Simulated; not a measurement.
# Fe/AgBr/Fe: conductance against the thickness of the layer, part 6 of 9

Wanted: T(E), the conductance and its decay constant for Fe/AgBr/Fe. Both electrodes are Fe bcc(001) sqrt2 x sqrt2; the barrier is AgBr rock salt(001) (non-polar). In the first transport cell, after relaxation, the nearest pair of electrode and barrier is Fe–Br at 2.65 Å, along the normal, at the lower face and Fe–Br at 2.65 Å, along the normal, at the upper one. All share a net of side 4.13 Å, which strains the lower electrode by +3.2 % and the barrier by +0.0 %, against typed lattice constants near PBE's. The first steps treat the bulk electrodes alone.

PBE DFT, plane waves, PAW files (the session's first sound run).

So far, conductance of the junction (G₀): step 5 (conductance, atomic planes in the barrier 2, gap between …) 0.115.

### Step 7. Conductance on a fine mesh, 58 atoms

Level of this step: PBE DFT, plane waves, PAW files; ballistic transmission by layer matching between semi-infinite leads.

System of this step: Fe/AgBr/Fe. The cell holds 58 atoms: 52 Fe, 3 Br and 3 Ag. Cell: a = 4.130 Å, b = 4.130 Å, c = 58.128 Å, α = 90.0°, β = 90.0°, γ = 90.0°. Regions: left electrode, 26 atoms (26 Fe); barrier, 6 atoms (3 Br and 3 Ag); right electrode, 26 atoms (26 Fe). Vacuum lies along c.

Barrier layers are added or taken out in the middle, and the relaxed faces stay.

Contents of input.yaml:

```yaml
crystal:
  lattice:
    - [4.13, 0.0, 0.0]
    - [0.0, 4.13, 0.0]
    - [0.0, 0.0, 58.127749437]
  atoms:
    - { symbol: Fe, position: [0.0, 0.0, 0.1204244112], spin: 2.4 }
    - { symbol: Fe, position: [0.5, 0.5, 0.1204244112], spin: 2.4 }
    - { symbol: Fe, position: [0.5, 0.0, 0.1440449929], spin: 2.4 }
    - { symbol: Fe, position: [0.0, 0.5, 0.1440449929], spin: 2.4 }
    - { symbol: Fe, position: [0.0, 0.0, 0.1676655745], spin: 2.4 }
    - { symbol: Fe, position: [0.5, 0.5, 0.1676655745], spin: 2.4 }
    - { symbol: Fe, position: [0.5, 0.0, 0.1912861562], spin: 2.4 }
    - { symbol: Fe, position: [0.0, 0.5, 0.1912861562], spin: 2.4 }
    - { symbol: Fe, position: [0.0, 0.0, 0.2149067378], spin: 2.4 }
    - { symbol: Fe, position: [0.5, 0.5, 0.2149067378], spin: 2.4 }
    - { symbol: Fe, position: [0.5, 0.0, 0.2385273195], spin: 2.4 }
    - { symbol: Fe, position: [0.0, 0.5, 0.2385273195], spin: 2.4 }
    - { symbol: Fe, position: [0.0, 0.0, 0.2621479011], spin: 2.4 }
    - { symbol: Fe, position: [0.5, 0.5, 0.2621479011], spin: 2.4 }
    - { symbol: Fe, position: [0.5, 0.0, 0.2857684828], spin: 2.4 }
    - { symbol: Fe, position: [0.0, 0.5, 0.2857684828], spin: 2.4 }
    - { symbol: Fe, position: [0.0, 0.0, 0.3093890644], spin: 2.4 }
    - { symbol: Fe, position: [0.5, 0.5, 0.3093890644], spin: 2.4 }
    - { symbol: Fe, position: [0.5, 0.0, 0.3330096461], spin: 2.4 }
    - { symbol: Fe, position: [0.0, 0.5, 0.3330096461], spin: 2.4 }
    - { symbol: Fe, position: [0.0, 0.0, 0.3566302278], spin: 2.4 }
    - { symbol: Fe, position: [0.5, 0.5, 0.3566302278], spin: 2.4 }
    - { symbol: Fe, position: [0.5, 0.0, 0.3802508094], spin: 2.4 }
    - { symbol: Fe, position: [0.0, 0.5, 0.3802508094], spin: 2.4 }
    - { symbol: Fe, position: [0.0, 0.0, 0.4040043503], spin: 2.4 }
    - { symbol: Fe, position: [0.5, 0.5, 0.4017201271], spin: 2.4 }
    - { symbol: Br, position: [0.0, 0.0, 0.4496308724] }
    - { symbol: Ag, position: [0.5, 0.5, 0.4479798076] }
    - { symbol: Br, position: [0.5, 0.5, 0.5000000329] }
    - { symbol: Ag, position: [0.0, 0.0, 0.5000000381] }
    - { symbol: Br, position: [0.0, 0.0, 0.5503692177] }
    - { symbol: Ag, position: [0.5, 0.5, 0.5520202481] }
    - { symbol: Fe, position: [0.0, 0.0, 0.5959956662], spin: 2.4 }
    - { symbol: Fe, position: [0.5, 0.5, 0.5982798623], spin: 2.4 }
    - { symbol: Fe, position: [0.5, 0.0, 0.6197491906], spin: 2.4 }
    - { symbol: Fe, position: [0.0, 0.5, 0.6197491906], spin: 2.4 }
    - { symbol: Fe, position: [0.0, 0.0, 0.6433697722], spin: 2.4 }
    - { symbol: Fe, position: [0.5, 0.5, 0.6433697722], spin: 2.4 }
    - { symbol: Fe, position: [0.5, 0.0, 0.6669903539], spin: 2.4 }
    - { symbol: Fe, position: [0.0, 0.5, 0.6669903539], spin: 2.4 }
    - { symbol: Fe, position: [0.0, 0.0, 0.6906109356], spin: 2.4 }
    - { symbol: Fe, position: [0.5, 0.5, 0.6906109356], spin: 2.4 }
    - { symbol: Fe, position: [0.5, 0.0, 0.7142315172], spin: 2.4 }
    - { symbol: Fe, position: [0.0, 0.5, 0.7142315172], spin: 2.4 }
    - { symbol: Fe, position: [0.0, 0.0, 0.7378520989], spin: 2.4 }
    - { symbol: Fe, position: [0.5, 0.5, 0.7378520989], spin: 2.4 }
    - { symbol: Fe, position: [0.5, 0.0, 0.7614726805], spin: 2.4 }
    - { symbol: Fe, position: [0.0, 0.5, 0.7614726805], spin: 2.4 }
    - { symbol: Fe, position: [0.0, 0.0, 0.7850932622], spin: 2.4 }
    - { symbol: Fe, position: [0.5, 0.5, 0.7850932622], spin: 2.4 }
    - { symbol: Fe, position: [0.5, 0.0, 0.8087138438], spin: 2.4 }
    - { symbol: Fe, position: [0.0, 0.5, 0.8087138438], spin: 2.4 }
    - { symbol: Fe, position: [0.0, 0.0, 0.8323344255], spin: 2.4 }
    - { symbol: Fe, position: [0.5, 0.5, 0.8323344255], spin: 2.4 }
    - { symbol: Fe, position: [0.5, 0.0, 0.8559550071], spin: 2.4 }
    - { symbol: Fe, position: [0.0, 0.5, 0.8559550071], spin: 2.4 }
    - { symbol: Fe, position: [0.0, 0.0, 0.8795755888], spin: 2.4 }
    - { symbol: Fe, position: [0.5, 0.5, 0.8795755888], spin: 2.4 }
magnetization:
  spin_polarized: true
kpoints:
  mp_grid: { grid: [8, 8, 1] }
scf:
  occupations: { method: fermi_dirac, width: 0.1 }
  max_iter: 150
hamiltonian:
  xc: pbe
output:
  transmission:
    kmesh: [18, 18]
    e_range: [-0.26, 0.27]
    de: 0.0375
    leads: [[10, 12], [44, 46]]
```

Run with:

```
$ dft run input.yaml --threads 8 --pin off --max-ram 40960MiB --backend cuda --events-out ev --progress --plain --runs-dir out
```

Numbers of over 12 decimals in the logs are rounded to 6 here.

Output:

```text
[...]
Crystal: 58 atoms, lattice volume = 991.479 Å³
Basis set: ecut = 420 eV, 19259 PW (Γ)
Bands: 621, of which v1, the nominal top of the filled ones, is band 455 counted from 1 (454 counted from 0)
Symmetry: 16 space group operations
[...]
SCF 1 converged in 19 iterations: F = -264098.495323 eV  dr2 = 5.76e-8
[...]
SCF converged after 19 iterations
[...]
--- Transmission ---
  basis      : 145 plane waves across, 46 finite elements along
  points     : 55, standing for a mesh of 18 x 18
  on the GPU : 55 up, 53 down of these points; the CPU solved the others: they were too small for the GPU, or it had no memory for them, could not solve them or had refused or failed an earlier call
[...]
filled         : 18.4 meV over the level at which it is neutral
    channels       : 4.203704e0 up, 1.956790e0 down
[...]
filled         : 15.8 meV over the level at which it is neutral
    channels       : 4.253086e0 up, 1.932099e0 down
[...]
junction   : crystal 0 to crystal 1, 14.55 to 42.20 Å
    transmission   : 7.677770e-2 up, 7.385139e-2 down
[...]
resistance     : 2.9743e-2 Ω µm² beyond half of each lead's own
```

Wall time 3.2 min (1 × NVIDIA GB200 with 8 threads of Arm Neoverse V2, shared host); peak memory 2.6 GiB; 21 min of CPU time.

Numbers from this step:

```yaml
free_energy: -264098.4953 eV
fermi_energy: 11.53 eV
total_moment: 124.7 μB
transmission_at_the_fermi_level_spin_up: 0.07678
transmission_at_the_fermi_level_spin_down: 0.07385
potential_step_in_the_lower_lead: 72.7 meV
potential_step_in_the_upper_lead: 9.5 meV
error_estimates_by_source_in_the_log_s_order: 2.2, 20.1, 16, 44.7, 6.1 %
resistance_area_product_beyond_the_leads: 0.02974 Ω um²
```

Each spin. The transmission, zone mean by energy, zero at the Fermi level:

```csv
energy (eV),"transmission, up","transmission, down"
-0.260,0.0393,0.0768
-0.223,0.0397,0.0789
-0.185,0.0414,0.0710
-0.147,0.0529,0.0736
-0.110,0.0535,0.0666
-0.072,0.0658,0.0469
-0.035,0.0625,0.0579
0.003,0.0768,0.0738
0.040,0.0853,0.0725
0.077,0.0934,0.108
0.115,0.103,0.114
0.152,0.111,0.109
0.190,0.112,0.0987
0.228,0.117,0.108
0.265,0.124,0.155
```

Each spin. Open channels, zone mean against energy, zero at the Fermi level:

```csv
energy (eV),"lower lead, up","upper lead, up","lower lead, down","upper lead, down"
-0.260,4.62,4.62,3.05,2.99
-0.223,4.67,4.65,2.86,2.86
-0.185,4.54,4.68,2.65,2.60
-0.147,4.64,4.51,2.49,2.46
-0.110,4.44,4.46,2.20,2.23
-0.072,4.32,4.33,2.09,2.07
-0.035,4.29,4.34,2.08,2.06
0.003,4.20,4.25,1.96,1.93
0.040,3.84,3.89,1.85,1.82
0.077,3.59,3.64,1.83,1.81
0.115,3.27,3.36,1.71,1.71
0.152,2.88,2.94,1.77,1.82
0.190,2.68,2.69,1.85,1.83
0.228,2.37,2.39,1.90,1.94
0.265,2.34,2.34,1.98,2.02
```

Transmission over k1 and k2. At 0.0025 eV from the Fermi level, spin up.

log10 of the mean of each cell. Values, 12 rows by 16 columns:
```
-0.4 -0.2 -0.7 -2.1 -3.1 -2.7 -2.2 -1.9 -1.8 -1.9 -2.2 -2.7 -3.0 -2.0 -0.7 -0.1
-0.9 -1.0 -1.5 -2.3 -2.8 -2.5 -2.1 -1.8 -1.8 -1.9 -2.1 -2.5 -2.8 -2.2 -1.5 -0.9
-3.5 -3.0 -2.8 -2.9 -2.7 -2.4 -2.3 -2.1 -1.9 -2.1 -2.3 -2.4 -2.8 -2.8 -2.8 -3.1
-2.8 -2.7 -2.5 -2.4 -2.4 -2.6 -1.5 -1.0 -0.8 -1.0 -1.6 -2.6 -2.4 -2.4 -2.5 -2.7
-2.1 -2.0 -2.0 -2.0 -2.3 -1.2 -0.6 -0.4 -0.4 -0.4 -0.6 -1.3 -2.2 -2.0 -2.0 -2.0
-1.9 -1.8 -1.8 -1.9 -1.9 -0.9 -0.4 -0.3 -0.3 -0.3 -0.5 -0.9 -1.9 -1.8 -1.8 -1.8
-2.0 -1.9 -1.9 -1.9 -2.2 -1.1 -0.5 -0.4 -0.3 -0.4 -0.6 -1.1 -2.1 -1.9 -1.9 -2.0
-2.4 -2.3 -2.2 -2.2 -2.4 -1.9 -1.0 -0.6 -0.6 -0.7 -1.1 -1.9 -2.3 -2.2 -2.3 -2.4
-3.6 -3.2 -2.9 -2.8 -2.7 -2.5 -2.5 -2.1 -1.8 -2.1 -2.5 -2.5 -2.7 -2.8 -2.9 -3.2
-2.3 -2.0 -2.1 -2.5 -2.8 -2.4 -2.1 -1.9 -1.8 -1.9 -2.1 -2.4 -2.8 -2.5 -2.1 -2.0
-0.4 -0.3 -0.9 -2.1 -3.0 -2.6 -2.1 -1.9 -1.8 -1.9 -2.2 -2.7 -2.9 -2.0 -0.8 -0.3
-0.6 -0.3 -0.6 -2.3 -3.4 -2.8 -2.2 -1.9 -1.8 -1.9 -2.3 -2.8 -3.4 -2.2 -0.5 -0.2
```
Columns: k1 (b1) from -0.5 to 0.444; rows upwards: k2 (b2) from -0.5 to 0.444.

Transmission over k1 and k2. At 0.0025 eV from the Fermi level, spin dn; zeros and values more than six decades under the largest are shown at that floor.

log10 of the mean of each cell; the least values stand at a floor. Values, 12 rows by 16 columns:
```
 0.0 -0.1 -0.4 -2.2 -4.1 -4.5 -3.2 -2.8 -2.6 -2.8 -3.3 -4.5 -4.0 -2.1 -0.4 -0.1
-0.5 -0.7 -1.7 -4.1 -5.1 -4.5 -3.6 -3.3 -3.3 -3.4 -3.7 -4.6 -5.0 -4.0 -1.6 -0.6
-3.9 -3.8 -4.6 -6.0 -6.0 -6.0 -4.0 -0.8 -1.3 -0.8 -4.1 -6.0 -6.0 -6.0 -4.6 -3.8
-4.7 -4.5 -4.4 -4.9 -6.0 -6.0 -4.1 -0.8 -1.3 -0.8 -4.1 -6.0 -6.0 -4.8 -4.4 -4.5
-2.6 -2.9 -3.2 -3.6 -1.0 -1.2 -4.7 -5.3 -4.4 -5.3 -4.6 -1.1 -1.1 -3.7 -3.2 -2.9
-2.2 -2.6 -3.0 -2.9 -0.8 -1.1 -3.9 -5.0 -5.2 -4.8 -3.7 -0.9 -0.9 -3.0 -2.9 -2.6
-2.5 -2.8 -3.1 -3.4 -0.7 -0.9 -4.4 -5.5 -4.6 -5.4 -4.3 -0.8 -0.8 -3.5 -3.1 -2.8
-3.4 -3.5 -3.7 -4.4 -4.2 -4.4 -5.2 -3.9 -3.4 -3.9 -5.2 -4.3 -4.3 -4.3 -3.7 -3.5
-4.2 -4.1 -4.9 -6.0 -6.0 -6.0 -3.8 -0.5 -1.0 -0.5 -3.8 -6.0 -6.0 -6.0 -4.9 -4.1
-1.7 -2.1 -3.7 -6.0 -6.0 -4.8 -4.1 -3.4 -3.0 -3.4 -4.2 -4.9 -6.0 -6.0 -3.6 -2.0
 0.0 -0.1 -0.7 -2.5 -4.3 -4.4 -3.3 -2.8 -2.7 -2.9 -3.3 -4.5 -4.2 -2.4 -0.6 -0.1
 0.0  0.0 -0.2 -1.8 -4.0 -4.6 -3.1 -2.4 -2.3 -2.5 -3.1 -4.7 -3.9 -1.7 -0.2  0.0
```
Columns: k1 (b1) from -0.5 to 0.444; rows upwards: k2 (b2) from -0.5 to 0.444.

G = 3.3e13 S/m² (1/G = 0.0305 Ω µm²), 0.63 times the step before of this kind, a change inside the error estimates. The largest error estimate is 45 %, from the leads' potential steps. In the worse lead the potential repeats within 73 meV, which the program flags as too much for a lead, so G carries that doubt.

[end of part 6 of 9]

[Logs are printed without paths, hosts, clocks, repeated set-up lines and the standing remarks that a program may print on its own settings, such as how far it seeks lower states.]

[Hosts, paths, dates, database ids (printed as entryN), source tags and the programs' standing remarks are cut or masked in the printed files.]
